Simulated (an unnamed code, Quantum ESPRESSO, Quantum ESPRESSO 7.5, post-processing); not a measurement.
# Ballistic transmission: Ir chain with a S atom on top of one atom

Wanted: the transmission near the Fermi level and the conductance of this junction: Ir chain with a S atom on top of one atom.

Calculated with Quantum ESPRESSO 7.5; plane-wave DFT, PBE, GBRV ultrasoft pseudopotentials (cross-check by the unnamed code with PAW datasets).

This is a report of a sequence of runs, with most program output left out.

### Step 1. Starting point

The cell holds 16 atoms: 15 Ir and 1 S. Its edges and angles: a = 7.500 Å, b = 7.500 Å, c = 34.500 Å, α = 90.0°, β = 90.0°, γ = 90.0°. Regions: left lead, 7 atoms (7 Ir); channel, 2 atoms (1 Ir and 1 S); right lead, 7 atoms (7 Ir). Vacuum lies along a and b. The structure is stacked along c, and the current runs across the ab planes.

This run has no spin polarisation although its electron count is odd. A spin-polarised state was not tried and may lie lower.

### Step 2. Ground state

One periodic cell holds a stretch of lead, the junction and more lead; the atoms stay as built.

The input, scf.in:

```
&control
  prefix = 'scf'
  outdir = './out'
  pseudo_dir = './pseudo'
  calculation = 'scf'
  tprnfor = .true.
/
&system
  ibrav = 0
  nat = 16
  ntyp = 2
  ecutwfc = 34
  ecutrho = 170
  occupations = 'smearing'
  smearing = 'mv'
  degauss = 0.01
/
&electrons
  conv_thr = 1e-07
  mixing_beta = 0.25
  electron_maxstep = 120
  mixing_mode = 'local-TF'
/
ATOMIC_SPECIES
  Ir  192.2170  ir_pbe_v1.2.uspp.F.UPF
  S   32.0600  s_pbe_v1.4.uspp.F.UPF
CELL_PARAMETERS angstrom
  7.50000000000000 0.00000000000000 0.00000000000000
  0.00000000000000 7.50000000000000 0.00000000000000
  0.00000000000000 0.00000000000000 34.49999999999999
ATOMIC_POSITIONS crystal
  Ir  0.500000000000 0.500000000000 0.000000000000
  Ir  0.500000000000 0.500000000000 0.066666666667
  Ir  0.500000000000 0.500000000000 0.133333333333
  Ir  0.500000000000 0.500000000000 0.200000000000
  Ir  0.500000000000 0.500000000000 0.266666666667
  Ir  0.500000000000 0.500000000000 0.333333333333
  Ir  0.500000000000 0.500000000000 0.400000000000
  Ir  0.500000000000 0.500000000000 0.466666666667
  S   0.768773333000 0.500000000000 0.466666666667
  Ir  0.500000000000 0.500000000000 0.533333333333
  Ir  0.500000000000 0.500000000000 0.600000000000
  Ir  0.500000000000 0.500000000000 0.666666666667
  Ir  0.500000000000 0.500000000000 0.733333333333
  Ir  0.500000000000 0.500000000000 0.800000000000
  Ir  0.500000000000 0.500000000000 0.866666666667
  Ir  0.500000000000 0.500000000000 0.933333333333
K_POINTS automatic
  1 1 3 0 0 0
```

Command:

```bash
OMP_NUM_THREADS=1 mpirun -n 4 pw.x -nk 1 -in scf.in > scf.out
```

This step gave:

```
free energy  : -37368.3768 eV
Fermi energy : -2.365 eV
```

The run needed 30 iterations to bring the estimated error under 1e-07 Ry; the largest force on any atom, held or free, is 2.59 eV/Å.

### Step 3. Transmission with pwcond.x

prefixt takes both regions from one run: the lead from 0 to bdl, the scattering region from bdl to bds (units of alat). ikind = 1 puts the same lead on both sides. The program's T_tot counts both spins in a run without spin; the tables below give T per spin.

The input, cond.in:

```
&inputcond
  outdir = './out'
  prefixt = 'scf'
  tran_file = 'cond.dat'
  bdl = 0.6133333333
  bds = 4.6000000000
  ikind = 1
  ewind = 4.0
  epsproj = 1e-05
  nz1 = 7
  energy0 = 2.0
  denergy = -0.1
/
1
  0.00000000 0.00000000 1.00000000
41
```

Command:

```bash
OMP_NUM_THREADS=1 mpirun -n 4 pwcond.x -in cond.in > cond.out
```

This step gave:

| Quantity | Value |
| --- | --- |
| lead channels at the Fermi level, one spin | 6 |
| transmission at the Fermi level, one spin | 3.736 |
| conductance | 3.736 G₀ |

Per spin. Open channels against energy, zero at the Fermi level:

| energy (eV) | open channels |
| --- | --- |
| -2.00 | 3 |
| -1.80 | 4 |
| -1.60 | 4 |
| -1.40 | 6 |
| -1.20 | 6 |
| -1.00 | 2 |
| -0.90 | 6 |
| -0.70 | 6 |
| -0.50 | 6 |
| -0.30 | 6 |
| -0.10 | 6 |
| 0.00 | 6 |
| 0.10 | 4 |
| 0.30 | 4 |
| 0.50 | 4 |
| 0.70 | 4 |
| 0.90 | 4 |
| 1.00 | 3 |
| 1.20 | 3 |
| 1.40 | 3 |
| 1.60 | 3 |
| 1.80 | 3 |
| 2.00 | 3 |

Per spin. Table of transmission by energy, zero at the Fermi level:

energy (eV), transmission and a bar from the least value:
```
    -2.00       1.99 ##########
    -1.90       2.91 ####################
    -1.70       2.91 ####################
    -1.60       2.91 ####################
    -1.40       3.19 #######################
    -1.30       3.39 #########################
    -1.20       3.55 ###########################
    -1.10       3.67 ############################
    -1.00       0.99 
    -0.90       3.82 ##############################
    -0.80       3.86 ##############################
    -0.60       3.86 ##############################
    -0.50       3.84 ##############################
    -0.30       3.79 #############################
    -0.20       3.77 #############################
    -0.10       3.83 ##############################
     0.00       3.74 #############################
     0.10       2.42 ###############
     0.20       2.62 #################
     0.30       2.66 #################
     0.50       2.65 #################
     0.60       2.64 #################
     0.80       2.58 #################
     0.90       2.52 ################
     1.00       2.48 ################
     1.20       2.63 #################
     1.30       2.67 ##################
     1.40       2.69 ##################
     1.60       2.70 ##################
     1.70       2.70 ##################
     1.90       2.66 #################
     2.00       2.46 ###############
```

The run is unpolarised; a magnetic state was not tried, may lie lower and would change T.

At no point does T exceed the number of channels. That doesn't clear the run: at some energies its lead has fewer channels than the second code's.

### Step 4. Transmission with pwcond.x, with epsproj = 0.001

How much does a setting matter? One run is repeated with a change.

cond.w.in, as its differences from the input of step 3:

```diff
@@ -3,3 +3,3 @@
   prefixt = 'scf'
-  tran_file = 'cond.dat'
+  tran_file = 'cond.w.dat'
   bdl = 0.6133333333
@@ -8,3 +8,3 @@
   ewind = 4.0
-  epsproj = 1e-05
+  epsproj = 0.001
   nz1 = 7
```

Command:

```bash
OMP_NUM_THREADS=1 mpirun -n 4 pwcond.x -in cond.w.in > cond.w.out
```

The changed values were drawn from a wide range, not chosen for quality; the comparison shows what they did here together.

Beside the run it was changed from:

| quantity | this run | unchanged run | difference |
| --- | --- | --- | --- |
| transmission at the Fermi level, one spin | 3.835 | 3.736 | 0.099 |
| lead channels at the Fermi level, one spin | 6 | 6 | 0 |

Over all energies T moves by up to 2.7, at -1 eV, where the two runs count unlike lead channels.

The physical values in this table move by up to 2.7 %.

### Step 5. Cross-check with the unnamed code

A second code with its own PAW datasets, on the same atoms.

Level of this step: plane-wave DFT, PBE, unnamed-code PAW (unnamed code).

The input, input.yaml:

```yaml
crystal:
  lattice:
    - [7.5, 0.0, 0.0]
    - [0.0, 7.5, 0.0]
    - [0.0, 0.0, 34.5]
  atoms:
    - { symbol: Ir, position: [0.5, 0.5, 0.0] }
    - { symbol: Ir, position: [0.5, 0.5, 0.0666666667] }
    - { symbol: Ir, position: [0.5, 0.5, 0.1333333333] }
    - { symbol: Ir, position: [0.5, 0.5, 0.2] }
    - { symbol: Ir, position: [0.5, 0.5, 0.2666666667] }
    - { symbol: Ir, position: [0.5, 0.5, 0.3333333333] }
    - { symbol: Ir, position: [0.5, 0.5, 0.4] }
    - { symbol: Ir, position: [0.5, 0.5, 0.4666666667] }
    - { symbol: S, position: [0.768773333, 0.5, 0.4666666667] }
    - { symbol: Ir, position: [0.5, 0.5, 0.5333333333] }
    - { symbol: Ir, position: [0.5, 0.5, 0.6] }
    - { symbol: Ir, position: [0.5, 0.5, 0.6666666667] }
    - { symbol: Ir, position: [0.5, 0.5, 0.7333333333] }
    - { symbol: Ir, position: [0.5, 0.5, 0.8] }
    - { symbol: Ir, position: [0.5, 0.5, 0.8666666667] }
    - { symbol: Ir, position: [0.5, 0.5, 0.9333333333] }
kpoints:
  mp_grid: { grid: [1, 1, 4] }
hamiltonian:
  xc: pbe
scf:
  occupations: { method: fermi_dirac, width: 0.1 }
  convergence: { dr2_threshold: 1.0e-08 }
output:
  transmission:
    leads: [[0, 1]]
    e_range: [-2.0, 2.0]
    de: 0.05
    kmesh: [1, 1]
    reduced_basis: true
  write_potential: true
  write_density: true
  volumetric_format: npy
  elf: true
```

Command:

```bash
dft run input.yaml --threads 4 --pin off --max-ram 8192MiB --backend cpu --events-out ev --progress --plain --runs-dir out
```

Wall time 1.7 min (4 threads); peak memory 3.4 GiB.

Read from the output:

| Item | Value |
| --- | --- |
| free energy | -179875.5038 eV |
| energy at zero smearing | -179874.7084 eV |
| smearing term TS | 1.591 eV |
| Fermi energy | -2.266 eV |
| symmetry operations | 4 |
| transmission at the Fermi level, one spin | 3.475 |
| step of the lead's Hamiltonian over a period | 2.2 meV |

Per spin. The transmission by energy, zero at the Fermi level:

energy (eV), transmission and a bar from the least value:
```
    -2.00       2.49 
    -1.85       2.94 ##########
    -1.70       2.93 ##########
    -1.60       2.92 #########
    -1.45       2.90 #########
    -1.30       3.50 ######################
    -1.20       3.58 ########################
    -1.15       3.44 #####################
    -1.10       3.71 ###########################
    -1.05       3.71 ###########################
    -0.90       3.81 #############################
    -0.75       3.85 ##############################
    -0.60       3.86 ##############################
    -0.50       3.86 ##############################
    -0.40       3.86 ##############################
    -0.35       3.86 ##############################
    -0.20       3.81 #############################
    -0.05       3.66 #########################
     0.00       3.47 ######################
     0.05       2.57 ##
     0.20       2.61 ##
     0.35       2.64 ###
     0.50       2.63 ###
     0.60       2.61 ###
     0.75       2.58 ##
     0.90       2.50 
     1.05       2.55 #
     1.15       2.62 ###
     1.30       2.68 ####
     1.45       2.70 #####
     1.55       2.71 #####
     1.60       2.71 #####
     1.70       2.71 #####
     1.85       2.69 ####
     2.00       2.56 #
```

Per spin. Open channels against energy, zero at the Fermi level:

| energy (eV) | open channels |
| --- | --- |
| -2.00 | 3 |
| -1.85 | 4 |
| -1.70 | 4 |
| -1.60 | 4 |
| -1.45 | 4 |
| -1.30 | 6 |
| -1.15 | 6 |
| -1.05 | 6 |
| -0.90 | 6 |
| -0.75 | 6 |
| -0.60 | 6 |
| -0.50 | 6 |
| -0.35 | 6 |
| -0.20 | 6 |
| -0.05 | 6 |
| 0.00 | 6 |
| 0.05 | 6 |
| 0.20 | 4 |
| 0.35 | 4 |
| 0.50 | 4 |
| 0.60 | 4 |
| 0.75 | 4 |
| 0.90 | 4 |
| 1.05 | 3 |
| 1.15 | 3 |
| 1.30 | 3 |
| 1.45 | 3 |
| 1.60 | 3 |
| 1.70 | 3 |
| 1.85 | 3 |
| 2.00 | 3 |

Electrostatic potential energy in the ca plane at fractional y = 0.500, with atoms of Ir and S within 0.2 Å of it. With pseudopotentials it is smooth inside the atoms' cores, unlike the true potential.

Values in eV, 11 rows by 16 columns, each cell a mean:
```
  4   4   4   4   4   3   3   1  -1   2   3   3   4   4   4   4
  4   4   4   3   3   3   3 -12 -26   0   3   3   3   3   4   4
  3   3   3   3   3   3   2 -23 -35  -3   3   3   3   3   3   3
  0  -3   0  -4   0  -3  -2 -11 -24  -2  -4   0  -3  -1  -1  -3
-20 -47 -14 -47 -19 -38 -32 -25 -47 -15 -48 -17 -41 -29 -27 -42
-35 -67 -26 -68 -33 -57 -51 -40 -65 -27 -69 -30 -61 -46 -44 -62
-12 -31  -8 -31 -11 -24 -20 -16 -32  -8 -32  -9 -27 -18 -17 -27
  1   0   2   0   2   1   1   0  -2   1   0   2   1   1   1   0
  3   3   3   3   3   3   3   2   2   3   3   3   3   3   3   3
  4   4   4   4   4   3   3   3   3   3   3   4   4   4   4   4
  4   4   4   4   4   3   3   3   3   3   3   4   4   4   4   4
```
Columns run along c (16.0 Å, from fractional 0.23 to 0.70 of the cell; values clipped at the 3rd and 97th percentile), rows up along a (7.5 Å). Atoms in or near the plane, at fractional coordinates: Ir at (0.27, 0.50), Ir at (0.33, 0.50), Ir at (0.40, 0.50), Ir at (0.47, 0.50), S at (0.47, 0.77), Ir at (0.53, 0.50), Ir at (0.60, 0.50), Ir at (0.67, 0.50).

ELF in the ca plane at fractional y = 0.500, with atoms of Ir and S within 0.2 Å of it. It is the smooth field of the valence electrons, not physical close to the nuclei.

Ten even steps from '0' (0.00) to '9' (0.88), each cell a mean:
```
00000000000000000013466653100000000000000000
00000000000000000136899987410000000000000000
00000000000000000148999998620000000000000000
00111000111100000158984699620000001110001110
11222111122211111147950388521111112221112221
22233222233222222225874687322221223322222322
33333333333332233223577764223322333333333333
43455333355433345423345433235533335543334553
34677533677633577643466653357763357764346775
35746634755743664753574663475574366475357466
35767534666643576743576763466664357675347676
33576433566433466534456644346643446753435764
33343333344334334334322224434433433433333443
33333233333333333334210013433333333333323333
22222222222222222222100012222222222222222222
11111111111111111111000001111111111111111111
00000000000000000000000000000000000000000000
00000000000000000000000000000000000000000000
00000000000000000000000000000000000000000000
00000000000000000000112110000000000000000000
```
Columns run along c (16.0 Å, from fractional 0.23 to 0.70 of the cell), rows up along a (7.5 Å). Atoms in or near the plane, at fractional coordinates: Ir at (0.27, 0.50), Ir at (0.33, 0.50), Ir at (0.40, 0.50), Ir at (0.47, 0.50), S at (0.47, 0.77), Ir at (0.53, 0.50), Ir at (0.60, 0.50), Ir at (0.67, 0.50).

The unnamed code finds T = 3.47 against pwcond's 3.74.

### Step 6. All levels side by side

All levels:

| step | T at the Fermi level (per spin) | conductance (G0) | r.m.s. T(E) from the first | CPU time of the step (s) | peak memory (GiB) |
| --- | --- | --- | --- | --- | --- |
| unnamed code | 3.475 | - | 0 | 397.5 | 3.392 |
| pwcond | 3.736 | 3.736 | 0.3036 | - | - |
| pwcond, changed setting | 3.835 | 3.835 | 0.2785 | - | - |

Per spin. The transmission by energy, zero at the Fermi level:

| energy (eV) | unnamed code | pwcond | pwcond, changed setting |
| --- | --- | --- | --- |
| -2.00 | 2.49 | 1.99 | 1.01 |
| -1.80 | 2.94 | 2.90 | 2.91 |
| -1.60 | 2.92 | 2.91 | 2.91 |
| -1.40 | 3.26 | 3.19 | 3.16 |
| -1.20 | 3.58 | 3.55 | 3.53 |
| -1.10 | 3.71 | 3.67 | 3.67 |
| -1.00 | 2.83 | 0.986 | 3.70 |
| -0.90 | 3.81 | 3.82 | 3.81 |
| -0.70 | 3.86 | 3.84 | 3.91 |
| -0.50 | 3.86 | 3.84 | 3.84 |
| -0.40 | 3.86 | 3.82 | 3.84 |
| -0.30 | 3.85 | 3.79 | 3.81 |
| -0.10 | 3.72 | 3.83 | 3.81 |
| 0.00 | 3.47 | 3.74 | 3.83 |
| 0.10 | 2.40 | 2.42 | 2.18 |
| 0.30 | 2.64 | 2.66 | 2.65 |
| 0.50 | 2.63 | 2.65 | 2.65 |
| 0.70 | 2.59 | 2.62 | 2.62 |
| 0.90 | 2.50 | 2.52 | 2.52 |
| 1.00 | 2.50 | 2.48 | 2.47 |
| 1.20 | 2.65 | 2.63 | 2.63 |
| 1.40 | 2.70 | 2.69 | 2.69 |
| 1.60 | 2.71 | 2.70 | 2.71 |
| 1.80 | 2.70 | 2.69 | 2.69 |
| 2.00 | 2.56 | 2.46 | 2.50 |

### Step 7. The arithmetic

G = 3.74 × 77.48 µS = 289 µS a cell, a resistance of 3.45 kΩ.

### Step 8. What came out

| Property | Result |
| --- | --- |
| conductance from T at the Fermi level, a cell (G₀ = 2e²/h) | 3.74 G₀ |
| lead channels per spin | 6.00 |
| the same conductance by the unnamed code | 3.47 G₀ |

What this shows: The junction conducts 3.74 G₀ a cell at the Fermi level (PBE, GBRV ultrasoft). At the Fermi level the junction passes 62 % of what the leads offer. At the Fermi level pwcond and the unnamed code differ by 7.5 %. Over -2 to 2 eV, T lies between 0.99 and 3.9 per spin. pwcond's lead, cut out of the junction cell, has fewer channels than the unnamed code's near -1 eV, so its T is in doubt there. The geometry is as built, not relaxed, and the leads are short. The chain ran without spin polarisation; chains of d metals can be magnetic. Spin-orbit coupling is left out; depending on the atoms that carry the levels of interest, it can split and shift them by tenths of an eV to an eV or more.

[Logs are printed without paths, hosts, clocks, repeated set-up lines and the standing remarks that a program may print on its own settings, such as how far it seeks lower states.]

[Hosts, paths, dates, database ids (printed as entryN), source tags and the programs' standing remarks are cut or masked in the printed files.]

[Maps of the electrostatic potential energy from the unnamed code leave out the sawtooth potential of an applied field or a dipole correction, so their vacuum need not be flat; planar profiles and work functions include it.]
